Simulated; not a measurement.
## Relaxing Ge(100) slab, H on both faces (128 atoms)

Wanted: the relaxed structure of Ge(100) slab, H on both faces (128 atoms) and its electronic structure.

Method: Kohn-Sham DFT, PBE, PAW (set soft_2), plane waves.

## (1) The starting structure

The cell holds 128 atoms: 64 Ge and 64 H. Cell: a = 16.003 Å, b = 16.003 Å, c = 18.010 Å, α = 90.0°, β = 90.0°, γ = 90.0°. It derives from Ge (diamond-structure). Diamond-structure Ge (a = 5.658 Å), (100) slab of 4 atomic planes, 4 x 4 surface cells, H on the broken bonds of both faces, 12 Å of vacuum; displaced by a Gaussian of 0.02 Å. Regions: slab, 64 atoms (64 Ge); hydrogen, 64 atoms (64 H). Vacuum lies along c.

Before any run, some limits are plain. Sampling is at Γ alone, for a cell whose shortest periodic width is 16 Å.

## (2) Single point at the start

A single point comes first, to see the forces before anything moves.

The input, input.yaml:

```yaml
crystal:
  lattice:
    - [16.00324, 0.0, 0.0]
    - [0.0, 16.00324, 0.0]
    - [0.0, 0.0, 18.01019]
  atoms:
    - { symbol: Ge, position: [0.12522, 0.12382, 0.38209] }
    - { symbol: Ge, position: [0.00048, 0.12746, 0.46122] }
    - { symbol: Ge, position: [0.00148, 0.24953, 0.541] }
    - { symbol: Ge, position: [0.12959, 0.99861, 0.61756] }
    [... 118 atom lines left out ...]
    - { symbol: H, position: [0.87825, 0.57732, 0.66702] }
    - { symbol: H, position: [0.87732, 0.42247, 0.6671] }
    - { symbol: H, position: [0.87432, 0.79756, 0.33252] }
    - { symbol: H, position: [0.87865, 0.95184, 0.33332] }
    - { symbol: H, position: [0.87873, 0.67175, 0.66718] }
    - { symbol: H, position: [0.87566, 0.82915, 0.66488] }
kpoints:
  mp_grid: { grid: [1, 1, 1] }
hamiltonian:
  xc: pbe
scf:
  occupations: { method: fixed }
output:
  forces: true
  populations: intrinsic
  dos:
    method: { smearing: { sigma: 0.15 } }
    de: 0.1
    projected:
      site_lists:
        Ge: [Ge]
        H: [H]
        slab: [0, 1, 2, 3, 4, 5, 6, 7, 8, 9, 10, 11, 12, 13, 14, 15, 16, 17, 18, 19, 20, 21, 22, 23, 24, 25, 26, 27, 28, 29, 30, 31, 32, 33, 34, 35, 36, 37, 38, 39, 40, 41, 42, 43, 44, 45, 46, 47, 48, 49, 50, 51, 52, 53, 54, 55, 56, 57, 58, 59, 60, 61, 62, 63]
        hydrogen: [64, 65, 66, 67, 68, 69, 70, 71, 72, 73, 74, 75, 76, 77, 78, 79, 80, 81, 82, 83, 84, 85, 86, 87, 88, 89, 90, 91, 92, 93, 94, 95, 96, 97, 98, 99, 100, 101, 102, 103, 104, 105, 106, 107, 108, 109, 110, 111, 112, 113, 114, 115, 116, 117, 118, 119, 120, 121, 122, 123, 124, 125, 126, 127]
  eigenvalues: true
```

Started as:

```
$ dft run input.yaml --threads 8 --pin off --max-ram 15872MiB --backend cpu --events-out ev --progress --plain --runs-dir out
```

Wall time 65 s (8 threads of Arm Neoverse V2, shared host); peak memory 6.3 GiB; 8.3 min of CPU time.

Numbers from this run:

```
free energy                                      : -275870.6029 eV
free energy per atom                             : -2155.2391 eV/atom
SCF cycles                                       : 10
r.m.s. force component                           : 0.3908 eV/Å
longest force                                    : 1.815 eV/Å
Fermi energy                                     : -0.5943 eV
gap (highest filled to lowest empty level) : 1.763 eV
```

The r.m.s. force component of 0.39 eV/Å sets the starting point.

Length of the force by element:

```csv
element,coordination,atoms,mean length of the force (eV/Å),spread,least,most
Ge,all,64,0.715,0.375,0.165,1.81
H,all,64,0.442,0.264,0.0944,1.25
```

## (3) Relaxation

The atoms are relaxed in the fixed cell, aiming at the force tolerance of the input.

input.yaml, the sections that differ from step 2:

```yaml
output:
  forces: true
relax:
  f_tol: 0.05
  max_steps: 118
# crystal, kpoints, hamiltonian, scf: as in step 2
```

It took 9.8 min on 8 threads; peak memory 5.8 GiB.

The steps of the relaxation (22 of 23):

```csv
step,energy less that of the first step (eV),largest force component (eV/Å)
1,0.0000,1.6032
2,-1.1265,0.4538
3,-1.5000,0.0374
4,-1.5000,0.0375
5,-1.5037,0.0246
6,-1.5066,0.0254
7,-1.5149,0.0484
8,-1.5643,0.2101
9,-1.6554,0.4384
10,-1.7650,0.6392
11,-2.1267,0.6623
13,-2.6626,0.5122
14,-2.9222,0.0735
15,-3.0282,0.3224
16,-3.0824,0.4712
17,-3.1751,0.4259
18,-3.3328,0.4195
19,-3.4088,0.4533
20,-3.5022,0.5031
21,-3.5866,0.2873
22,-3.6929,0.0243
23,-3.6929,0.0243
```

The atoms that moved most (Å):

```csv
atom,dx,dy,dz,length
H125,0.358,-0.527,0.934,1.130
H110,-0.081,0.372,1.025,1.093
H93,-0.155,0.168,0.988,1.014
H123,-0.243,0.522,-0.833,1.012
H108,0.044,0.304,-0.919,0.969
H124,0.260,0.857,0.271,0.936
H126,-0.140,-0.886,-0.264,0.935
H103,-0.166,0.374,-0.805,0.903
```

The relaxation changed the energy by -28.9 meV/atom, and atoms moved by 0.58 Å r.m.s., 1.1 Å at most.

## (4) Local order after relaxation

Bonds before and after, by the cutoffs listed below:

```csv
pair,bonds before,bonds after,mean before (Å),mean after (Å),spread before (Å),spread after (Å)
Ge-Ge,96,96,2.451,2.459,0.029,0.009
Ge-H,64,64,1.526,1.545,0.029,0.002
```

Normalised to the volume that the atoms fill. g(r), total and by pair (bins of 0.2 Å):

```csv
r (Å),total,Ge-Ge,Ge-H,H-H
1.50,3.13,0.00,6.25,0.00
1.70,0.00,0.00,0.00,0.00
1.90,0.18,0.00,0.00,0.71
2.10,0.49,0.00,0.00,1.94
2.30,0.20,0.00,0.08,0.64
2.50,2.65,7.20,0.51,2.38
2.70,0.11,0.00,0.23,0.00
2.90,0.11,0.00,0.21,0.00
3.10,0.59,0.00,1.19,0.00
3.30,0.89,0.00,1.61,0.33
3.50,0.80,0.00,1.47,0.26
3.70,0.77,1.15,0.84,0.26
3.90,1.06,2.13,0.50,1.09
4.10,1.61,3.54,0.52,1.88
4.30,1.04,1.81,0.88,0.57
4.50,0.73,0.87,0.68,0.67
4.70,0.74,0.89,0.73,0.62
4.90,0.76,0.78,0.63,1.01
5.10,0.85,0.91,1.03,0.43
5.30,0.66,0.29,1.10,0.15
5.50,0.70,0.51,0.90,0.49
5.70,0.55,0.38,0.59,0.63
5.90,0.50,0.47,0.42,0.67
6.10,0.78,1.41,0.67,0.36
6.30,0.57,0.71,0.57,0.41
6.50,0.69,0.46,0.80,0.71
6.70,0.61,0.40,0.77,0.50
6.90,0.81,0.95,0.87,0.56
```

Bonds by pair of elements; cutoffs follow the first minimum of g(r), held within bounds set by covalent radii, and pairs that aren't listed don't count as bonded:

```csv
pair A-B,cutoff (Å),bonds,mean length (Å),spread (Å),shortest (Å),B about A,A about B
Ge-Ge,2.88,96,2.46,0.009,2.44,3,3
Ge-H,1.89,64,1.54,0.002,1.54,1,1
```

How many atoms have how many bonded neighbours:

```csv
element,mean,1,4
Ge,4,0,64
H,1,64,0
```

Bond angles (no mean is given where the spread exceeds 20°):

```csv
angle,count,mean (°),spread (°)
Ge-Ge-Ge,224,109,6.9
Ge-Ge-H,128,110,5.7
H-Ge-H,32,106,0.1
```

By these cutoffs all Ge atoms have 4 and all H atoms have 1 bonded neighbour. The Ge-Ge-Ge angle averages 109° with a spread of 7°.

## (5) Single point at the relaxed geometry

The electronic structure is read at the final geometry, in a run of its own.

The input, input.yaml:

```yaml
crystal:
  lattice:
    - [16.00324, 0.0, 0.0]
    - [0.0, 16.00324, 0.0]
    - [0.0, 0.0, 18.01019]
  atoms:
    - { symbol: Ge, position: [0.12132, 0.1128, 0.38231] }
    - { symbol: Ge, position: [0.99902, 0.14456, 0.45939] }
    - { symbol: Ge, position: [0.00173, 0.27472, 0.53242] }
    - { symbol: Ge, position: [0.12189, 0.98954, 0.62348] }
    [... 118 atom lines left out ...]
    - { symbol: H, position: [0.86306, 0.60992, 0.62077] }
    - { symbol: H, position: [0.89359, 0.47604, 0.68217] }
    - { symbol: H, position: [0.89666, 0.76462, 0.38436] }
    - { symbol: H, position: [0.86989, 0.89646, 0.31865] }
    - { symbol: H, position: [0.89538, 0.7118, 0.69346] }
    - { symbol: H, position: [0.8661, 0.85429, 0.64915] }
kpoints:
  mp_grid: { grid: [1, 1, 1] }
hamiltonian:
  xc: pbe
scf:
  occupations: { method: fixed }
output:
  forces: true
  populations: true
  dos:
    method: { smearing: { sigma: 0.1 } }
    de: 0.1
    projected:
      site_lists:
        Ge: [Ge]
        H: [H]
        slab: [0, 1, 2, 3, 4, 5, 6, 7, 8, 9, 10, 11, 12, 13, 14, 15, 16, 17, 18, 19, 20, 21, 22, 23, 24, 25, 26, 27, 28, 29, 30, 31, 32, 33, 34, 35, 36, 37, 38, 39, 40, 41, 42, 43, 44, 45, 46, 47, 48, 49, 50, 51, 52, 53, 54, 55, 56, 57, 58, 59, 60, 61, 62, 63]
        hydrogen: [64, 65, 66, 67, 68, 69, 70, 71, 72, 73, 74, 75, 76, 77, 78, 79, 80, 81, 82, 83, 84, 85, 86, 87, 88, 89, 90, 91, 92, 93, 94, 95, 96, 97, 98, 99, 100, 101, 102, 103, 104, 105, 106, 107, 108, 109, 110, 111, 112, 113, 114, 115, 116, 117, 118, 119, 120, 121, 122, 123, 124, 125, 126, 127]
  eigenvalues: true
  write_density: true
  write_potential: true
  volumetric_format: npy
  elf: true
```

It took 65 s on 8 threads; peak memory 6.3 GiB; 8.4 min of CPU time.

The program notes that the exchange-correlation potential is rough where the density is thin.

Numbers from this run:

* free energy: -275874.2958 eV
* free energy per atom: -2155.2679 eV/atom
* SCF cycles: 10
* r.m.s. force component: 0.00693 eV/Å
* longest force: 0.02776 eV/Å
* Fermi energy: -0.7601 eV
* gap (highest filled to lowest empty level): 1.989 eV
* potential in mid-vacuum, over the Fermi level: 5.004 eV
* potential 4.5 Å over the upper face: 5.004 eV
* potential 4.5 Å under the lower face: 5.004 eV
* spilling of the projection: 0.003079

Löwdin charges by element (they lack the spilled electrons, 0.023 e an atom on average):

```csv
element,coordination,atoms,mean charge (e),spread,least,most
Ge,all,64,0.0893,0.0804,-0.0013,0.174
H,all,64,-0.0431,0.0162,-0.0736,-0.025
```

By region:

```csv
region,atoms,mean length of the force (eV/Å)
slab,64,0.012
hydrogen,64,0.01
```

States in the cell by windows of 1 eV, zero at the Fermi level; the larger projections on atomic orbitals stand beside the total:

```csv
from (eV),to (eV),total,slab,Ge p,Ge s,H s,hydrogen
-14,-12,0.0,0.0,0.0,0.0,0.0,0.0
-12,-11,3.5,3.1,0.3,2.7,0.4,0.4
-11,-10,16.8,15.1,2.9,12.1,1.7,1.7
-10,-9,36.7,31.1,6.6,24.5,5.4,5.4
-9,-8,16.7,12.5,2.8,9.7,4.0,4.0
-8,-7,18.7,15.1,4.8,10.2,3.4,3.4
-7,-6,17.6,15.4,6.6,8.8,2.1,2.1
-6,-5,16.1,13.2,6.3,6.9,2.7,2.7
-5,-4,19.8,10.9,9.6,1.3,8.6,8.6
-4,-3,42.6,26.1,24.1,1.9,16.0,16.0
-3,-2,49.2,37.9,36.4,1.4,10.9,10.9
-2,-1,61.0,50.7,49.0,1.6,9.9,9.9
-1,0,20.6,18.9,18.5,0.3,1.6,1.6
0,1,0.8,0.8,0.8,0.0,0.0,0.0
1,2,4.1,3.8,2.1,1.7,0.2,0.2
2,3,33.5,28.3,17.5,10.7,3.0,3.0
3,4,59.3,43.8,32.1,11.6,8.6,8.6
4,5,53.7,31.1,26.9,4.1,6.9,6.9
```

With fixed occupations the program's Fermi level is the highest filled level; weight inside the gap is the broadening of levels at its edges.

Between -24 and -14 eV lie 640 more states.

The levels nearest the highest filled one (over half full), pooled over k-points and spins:

```csv
level less the highest filled one (eV),occupation
-0.493,2
-0.484,2
-0.407,2
-0.133,2
-0.127,2
0,2
1.99,0
2.03,0
2.05,0
2.09,0
2.10,0
2.11,0
```

Planar average of the electrostatic potential energy along the normal, with the Fermi level as zero, after a running mean with a triangular window 4 Å wide at its base:

```csv
height (Å),potential energy (eV)
0.0,5.00
0.6,5.00
1.0,5.00
1.6,5.00
2.0,5.00
2.6,5.00
3.0,4.99
3.6,4.90
4.0,4.71
4.6,4.14
5.0,3.34
5.6,1.83
6.2,0.07
6.6,-1.22
7.2,-2.44
7.6,-2.95
8.2,-3.26
8.6,-3.25
9.2,-3.23
9.7,-3.27
10.2,-3.06
10.7,-2.63
11.2,-1.59
11.7,-0.38
12.2,1.42
12.8,3.01
13.3,3.91
13.8,4.62
14.3,4.85
14.8,4.98
15.3,5.00
15.8,5.00
16.3,5.00
16.9,5.00
17.3,5.00
17.9,5.00
```

Mean Löwdin charges: Ge +0.09, H -0.04 e (they miss 0.31 % of the electrons, so they add up to more than the cell's charge). Charges this small depend on the projection, at times even in sign. The largest share in the top eV of filled states is Ge p (91 % of the projected weight), and in the lowest eV of empty states Ge p (56 % of the projected weight). The potential stands 5.00 eV above the highest filled level over the upper face and 5.00 eV under the lower one, a reading of the ionisation potential at this level on the run's k-points.

1 further run on a deliberately doubtful input is not shown.

## (6) Outcome

| Quantity | Value |
| --- | --- |
| energy change in the relaxation | -28.85 meV/atom |
| r.m.s. displacement | 0.58 Å |
| largest displacement | 1.13 Å |
| free energy per atom | -2155.2679 eV/atom |
| r.m.s. force component | 0.00693 eV/Å |
| gap (highest filled to lowest empty level) | 1.989 eV |
| potential in mid-vacuum, over the Fermi level | 5.004 eV |
| wall time of the 3 DFT runs | 12 min |

**Reading.** Relaxation lowers the energy by 28.9 meV/atom and moves atoms by 0.58 Å r.m.s.; the r.m.s. force component goes from 0.39 to 0.0069 eV/Å, and the gap from 1.76 to 1.99 eV. By the final cutoffs no bond was broken or made. From the first step to the last the energy fell by 3.693 eV, and the largest move was 1.13 Å (H125). The Ge-H bonds change most in mean length: from 1.526 Å (spread 0.029) to 1.545 Å (spread 0.002). By these cutoffs all Ge atoms have 4 and all H atoms have 1 bonded neighbour. Filled and empty levels are parted by 1.99 eV at Γ alone; the mesh holds the band edges only if they fold onto it, so the gap at this level can be narrower or closed, and states at the surface or the caps may set it. The potential stands 5.00 eV above the highest filled level over the upper face and 5.00 eV under the lower one, a reading of the ionisation potential at this level on the run's k-points.

[Logs are printed without paths, hosts, clocks, repeated set-up lines and the standing remarks that a program may print on its own settings, such as how far it seeks lower states.]

[Hosts, paths, dates, database ids (printed as entryN), source tags and the programs' standing remarks are cut or masked in the printed files.]
